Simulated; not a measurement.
# A low-energy model for TiCl3 (honeycomb trihalide sheet): bands, U and J

Aim: U, U′ and J for the Ti t2g shell of TiCl3 (honeycomb trihalide sheet).

Main program and level: unnamed code; non-magnetic PBE, then constrained RPA, plane waves, PAW.

## 1. The starting structure

The cell holds 8 atoms: 2 Ti and 6 Cl. Cell: a = 6.031 Å, b = 6.031 Å, c = 29.299 Å, α = 90.0°, β = 90.0°, γ = 120.0°. Vacuum lies along c.

The structure was relaxed with PBE. The structure was generated from a model, not taken from a measurement. The runs that relaxed it are not among those shown. The program's search for lower electronic states was switched off, so nothing shows that the state found is the lowest. The default PAW set here is soft_2. Its files were made with PBE. The Coulomb interaction is cut off across the vacuum.

## 2. PBE bands and orbital weights

This step: DFT, PBE, plane waves, PAW.

File input.yaml:

```yaml
crystal:
  lattice:
    - [4.92427176, -2.46213588, 2.46213588]
    - [-2.46213588, -2.46213588, -4.92427176]
    - [16.91590101, 16.91590101, -16.91590101]
  atoms:
    - { symbol: Ti, position: [0.3333333333, 0.6666666667, 0.3199677807] }
    - { symbol: Ti, position: [0.6666666667, 0.3333333333, 0.3199677807] }
    - { symbol: Cl, position: [0.3491066203, 0.0, 0.3682634666] }
    - { symbol: Cl, position: [0.0, 0.3491066203, 0.3682634666] }
    - { symbol: Cl, position: [0.6508933797, 0.6508933797, 0.3682634666] }
    - { symbol: Cl, position: [0.6508933797, 0.0, 0.2716720948] }
    - { symbol: Cl, position: [0.0, 0.6508933797, 0.2716720948] }
    - { symbol: Cl, position: [0.3491066203, 0.3491066203, 0.2716720948] }
  periodic: [true, true, false]
kpoints:
  mp_grid: { grid: [6, 6, 1] }
  band_path:
    path:
      - [0.0, 0.0, 0.0]
      - [0.5, 0.0, 0.0]
      - [0.33333333, 0.33333333, 0.0]
      - [0.0, 0.0, 0.0]
    npoints: 10
hamiltonian:
  xc: pbe
scf:
  occupations: { method: gaussian, width: 0.08 }
  n_extra_bands: 24
  max_iter: 150
  lower_state_search: "off"
output:
  eigenvalues: true
  forces: true
  stress: true
  fatbands: true
  write_density: true
  write_potential: true
  elf: true
  volumetric_format: npy
```

The run is started by

```bash
dft run input.yaml --threads 4 --pin off --max-ram 14745MiB --backend cpu --events-out ev --progress --plain --runs-dir out
```

Numbers of over 12 decimals in the logs are rounded to 6 here.

The log of the run:

```text
scf.n_extra_bands = 24 over 33 filled bands (N_el = 66.0): the run solves 57 bands
Engine: dft, aarch64-unknown-linux-gnu
Pseudopotentials: kind: paw
Pseudopotential: Ti, paw, valence charge 12, recommended cutoff 420 eV (normal), Ti.paw
Pseudopotential: Cl, paw, valence charge 7, recommended cutoff 420 eV (normal), Cl.paw
Functional definition: PBE
  parameter kappa = 0.804
  parameter beta = 0.066725
  exchange = pbe_x(kappa = kappa, mu = beta*pi^2/3)
  correlation = pbe_c(beta = beta)
Crystal: 8 atoms, lattice volume = 922.915 Å³
Basis set: ecut = 420 eV, 17959 PW (Γ), exchange–correlation on 90×90×400 points (8 copies of the dense FFT grid, shifted against one another)
Bands: 57, of which v1, the nominal top of the filled ones, is band 33 counted from 1 (32 counted from 0)
Symmetry: 12 space group operations
Space group: P-31m (ITA 162), of the structure as read, at distance tolerance 9.7e-5 Å
k-points: 7 of 36
Non-local potential: Ti, projectors of the file, l = 0: 3, l = 1: 2, l = 2: 3, l = 3: 1
Non-local potential: Cl, projectors of the file, l = 0: 2, l = 1: 2, l = 2: 2
PAW form: soft (Blöchl's): semilocal exchange-correlation on the pseudo side does not see the compensation charge
PAW one-centre angular grid: Ti, 590 points (default); XC on 64 Gauss nodes
PAW one-centre angular grid: Cl, 110 points (default); XC on 64 Gauss nodes
Initial density: superposition of atomic densities (neutral atoms: chi_scale 0, normalization atom), corrected by the library's trained network
Initial wavefunctions: pseudopotential atomic-orbital guess
Functional: x = pbe(κ = 0.804, μ = 0.219515), c = pbe(β = 0.066725)
SCF iter   1: F=—  HF=-11488.854620 eV  |F-HF|=—  |Δ(HF+E_count)|=         —  Δρ=1.12e-3  dr2=7.72e-3  ethr=1.77e-3  ⟨swp⟩=11.3  Hψ=2669  notcnv=0  defer=39
preconditioner: auto → LDOS  [metal: Δε(μ)=0.038 eV  Ē_g=11.621 eV  σ=0.080 eV  W_gap=0.26  n_scr=82 (ndim 8)  ℏωp=8.6 eV  f_vac=0.777  D(μ)=15.04/eV (n_scr^D=82)  β→1.0]
SCF iter   2: F=—  HF=-11488.855919 eV  |F-HF|=—  |Δ(HF+E_count)|=   1.30e-3  Δρ=4.95e-4  dr2=2.34e-3  ethr=1.17e-5  ⟨swp⟩=3.0  Hψ=806  notcnv=0  defer=104
SCF iter   3: F=—  HF=-11488.855616 eV  |F-HF|=—  |Δ(HF+E_count)|=   3.03e-4  Δρ=2.65e-4  dr2=8.98e-4  ethr=3.55e-6  ⟨swp⟩=2.6  Hψ=531  notcnv=0  defer=104
SCF iter   4: F=—  HF=-11488.855578 eV  |F-HF|=—  |Δ(HF+E_count)|=   3.76e-5  Δρ=1.65e-4  dr2=4.08e-4  ethr=1.36e-6  ⟨swp⟩=3.0  Hψ=453  notcnv=0  defer=104
SCF iter   5: F=—  HF=-11488.855572 eV  |F-HF|=—  |Δ(HF+E_count)|=   6.58e-6  Δρ=8.07e-5  dr2=9.21e-5  ethr=6.19e-7  ⟨swp⟩=2.6  Hψ=434  notcnv=0  defer=104
SCF iter   6: F=—  HF=-11488.855526 eV  |F-HF|=—  |Δ(HF+E_count)|=   4.56e-5  Δρ=2.57e-5  dr2=8.41e-6  ethr=1.40e-7  ⟨swp⟩=3.0  Hψ=589  notcnv=0  defer=104
SCF iter   7: F=—  HF=-11488.855531 eV  |F-HF|=—  |Δ(HF+E_count)|=   4.82e-6  Δρ=6.09e-6  dr2=2.84e-7  ethr=1.27e-8  ⟨swp⟩=2.4  Hψ=529  notcnv=0  defer=104
SCF iter   8: F=-11488.855532 eV  HF=-11488.855532 eV  |F-HF|=9.74e-8  |Δ(HF+E_count)|=   9.79e-7  Δρ=1.93e-6  dr2=3.57e-8  ethr=1.52e-10  ⟨swp⟩=35.7  Hψ=4772  notcnv=0
SCF 1 converged in 8 iterations: F = -11488.855532 eV  dr2 = 3.57e-8
  greatest PAW one-centre occupation: 0.999 electrons in one spin orbital (limit 2), on the Ti atom at site 1 (counted from 0), in its partial waves of l = 0
NSCF: frozen V_eff on 31 k-points
SCF converged after 8 iterations
Free energy (F): -11488.855532 eV
Harris-Foulkes:  -11488.855532 eV  (|F-HF|=9.74e-8)
Internal energy: -11488.807725 eV  (E = F + TS)
E sigma→0 (E₀):  -11488.831629 eV
Entropy (-TS):   -0.047807 eV (-5.976 meV/atom)
Fermi energy:    -4.990044 eV
--- Per-component energies (eV) ---
  E_band       = -1334.899201
  E_kinetic    = 1506.606040
  E_local      = -77785.594481  (includes V_loc(G=0)·N_el)
  E_nonlocal   = 186.037587
  E_hartree    = 38025.808841
  E_xc         = -836.216162
  E_vxc        = -974.061266  (∫ρ·V_xc dr)
  E_paw        = -6048.954773  (= ΣΔE_a)
  E_vpaw       = -319.499524  (= ΣTr[D̂ρ^β])
  E_aug_tail   = 0.000790  (compensation charges beyond the density's cutoff)
  E_ewald      = 33463.504433
  E_smearing   = -0.047807  (= −TS)
  E_closure    = 0.000000  (closes the sum)
  Σ components = -11488.855532   (vs F -11488.855532, Δ=0.00e0)
--- Forces (eV/Å), atoms counted from 1 ---
  atom   1  Ti    -0.00000000    -0.00000000    -0.00000000
  atom   2  Ti     0.00000000     0.00000000     0.00000000
  atom   3  Cl     0.00318591    -0.00182703     0.00182703
  atom   4  Cl    -0.00182703    -0.00182703    -0.00318591
  atom   5  Cl    -0.00182703     0.00318591     0.00182703
  atom   6  Cl    -0.00318591     0.00182703    -0.00182703
  atom   7  Cl     0.00182703     0.00182703     0.00318591
  atom   8  Cl     0.00182703    -0.00318591    -0.00182703
  max |Σ_I F_I| component: 2.17e-18 eV/Å
--- 2D stress c σ (N/m, compression-positive) ---
        0.010010      -0.005005       0.005005
       -0.005005       0.010010       0.005005
        0.005005       0.005005       0.010010
  P = ½ c Tr σ = 0.0150 N/m
--- Band table (eV; the first three rows and the last of 7) ---
  k-point 0: bands = [... 29 lower, -8.2302, -7.8993, -7.8993, -4.8017, -4.8017, -4.6990, -4.5846, -4.4673, ... 20 higher]
  k-point 1: bands = [... 29 lower, -8.2419, -8.2136, -7.9753, -4.8753, -4.7768, -4.7732, -4.4939, -4.4745, ... 20 higher]
  k-point 2: bands = [... 29 lower, -8.3332, -8.2402, -8.0447, -4.9981, -4.9604, -4.7258, -4.5601, -4.3517, ... 20 higher]
  k-point 6: bands = [... 29 lower, -8.4792, -8.2166, -8.2166, -5.0707, -5.0707, -4.8678, -4.5629, -4.2521, ... 20 higher]
  ° read free of the cell's end (the report's vacuum.weakly_bound_levels)
```

The job ended after 35 s (4 threads of Arm Neoverse V2, shared host; peak memory 1.9 GiB).

In the SCF lines HF is the Harris–Foulkes energy and dr2 the Hartree energy of the density residual, in eV; the loop may stop once dr2 is under the threshold and the program's other checks hold. Hψ counts applications of the Hamiltonian.

The electronic bands at the labelled points (eV, zero at the Fermi level):

```
  point  band 31  band 32  band 33  band 34  band 35  band 36  band 37  band 38
      Γ    -2.91    -2.91     0.19     0.19     0.29     0.41     0.52     0.52
halfway    -3.26    -3.04     0.06     0.12     0.24     0.47     0.59     0.63
      M    -3.27    -3.02    -0.11    -0.03     0.29     0.38     0.67     0.75
halfway    -3.23    -3.12    -0.09    -0.06     0.20     0.41     0.71     0.75
      K    -3.23    -3.23    -0.08    -0.08     0.12     0.43     0.74     0.74
halfway    -3.27    -3.12     0.06     0.06     0.23     0.45     0.63     0.65
      Γ    -2.91    -2.91     0.19     0.19     0.29     0.41     0.52     0.52
```

Of the projections kept (Ti 3d, Cl 3p), the largest for each band there; the rest of the weight can lie on other orbitals:

```
point     band 31     band 32     band 33     band 34     band 35     band 36     band 37     band 38
    Γ  Cl 3p 0.98  Cl 3p 0.98  Ti 3d 0.89  Ti 3d 0.89  Ti 3d 0.83  Ti 3d 0.95  Ti 3d 0.86  Ti 3d 0.86
    M  Cl 3p 0.99  Cl 3p 0.99  Ti 3d 0.83  Ti 3d 0.91  Ti 3d 0.78  Ti 3d 0.93  Ti 3d 0.88  Ti 3d 0.89
    K  Cl 3p 0.94  Cl 3p 0.94  Ti 3d 0.85  Ti 3d 0.85  Ti 3d 0.79  Ti 3d 0.97  Ti 3d 0.88  Ti 3d 0.88
    Γ  Cl 3p 0.98  Cl 3p 0.98  Ti 3d 0.89  Ti 3d 0.89  Ti 3d 0.83  Ti 3d 0.95  Ti 3d 0.86  Ti 3d 0.86
```

Electrostatic potential energy in the ca plane at fractional y = 0.333, with atoms of Ti and Cl within 0.2 Å of it. With pseudopotentials it is smooth inside the atoms' cores, unlike the true potential.

Values in eV, 9 rows by 16 columns, each cell a mean:
```
  0   0   0   0   0   0   0  -2  -4 -18 -39  -5   0   0   0   0
  0   0   0   0   0   0  -1  -3 -17 -16  -9  -1   0   0   0   0
  0   0   0   0   0   0  -1  -6 -38 -32  -4   0   0   0   0   0
  0   0   0   0   0   0  -1  -6 -34 -29  -4   0   0   0   0   0
  0   0   0   0   0   0  -4 -18 -13  -9  -2   0   0   0   0   0
  0   0   0   0   0   0 -13 -43 -14  -3  -1   0   0   0   0   0
  0   0   0   0   0   0  -9 -37  -9  -2  -1   0   0   0   0   0
  0   0   0   0   0   0  -1  -5  -3  -5 -12  -2   0   0   0   0
  0   0   0   0   0   0   0  -1  -2 -19 -41  -6   0   0   0   0
```
Columns run along c (16.0 Å, from fractional 0.02 to 0.57 of the cell; values clipped at the 3rd and 97th percentile), rows up along a (6.0 Å). Atoms in or near the plane, at fractional coordinates: Ti at (0.32, 0.67), Cl at (0.37, 0.00), Cl at (0.27, 0.35).

ELF in the ca plane at fractional y = 0.333, with atoms of Ti and Cl within 0.2 Å of it. It is the smooth field of the valence electrons, not physical close to the nuclei.

Values, 9 rows by 16 columns, each cell a mean:
```
0.00 0.00 0.00 0.00 0.00 0.00 0.02 0.05 0.10 0.72 0.74 0.73 0.15 0.00 0.00 0.00
0.00 0.00 0.00 0.00 0.00 0.00 0.02 0.08 0.20 0.37 0.69 0.38 0.04 0.00 0.00 0.00
0.00 0.00 0.00 0.00 0.00 0.00 0.02 0.08 0.43 0.40 0.10 0.02 0.00 0.00 0.00 0.00
0.00 0.00 0.00 0.00 0.00 0.01 0.10 0.22 0.42 0.37 0.07 0.01 0.00 0.00 0.00 0.00
0.00 0.00 0.00 0.00 0.00 0.12 0.61 0.79 0.37 0.09 0.07 0.02 0.00 0.00 0.00 0.00
0.00 0.00 0.00 0.00 0.01 0.26 0.83 0.64 0.67 0.07 0.03 0.01 0.00 0.00 0.00 0.00
0.00 0.00 0.00 0.00 0.01 0.21 0.78 0.79 0.63 0.09 0.14 0.04 0.00 0.00 0.00 0.00
0.00 0.00 0.00 0.00 0.00 0.05 0.38 0.63 0.28 0.52 0.77 0.45 0.05 0.00 0.00 0.00
0.00 0.00 0.00 0.00 0.00 0.00 0.02 0.05 0.11 0.76 0.71 0.75 0.16 0.00 0.00 0.00
```
Columns run along c (16.0 Å, from fractional 0.02 to 0.57 of the cell), rows up along a (6.0 Å). Atoms in or near the plane, at fractional coordinates: Ti at (0.32, 0.67), Cl at (0.37, 0.00), Cl at (0.27, 0.35).

[end of part 1 of 2]

[Paths, hosts, dates, memory and timing lines, banners, echoed tables and standing remarks are left out of the program output.]

[Logs are printed without paths, hosts, clocks, repeated set-up lines and the standing remarks that a program may print on its own settings, such as how far it seeks lower states.]

[Runs of the session that timed out or met a known fault of the program may be left out.]

[Hosts, paths, dates, database ids (printed as entryN), source tags and the programs' standing remarks are cut or masked in the printed files.]
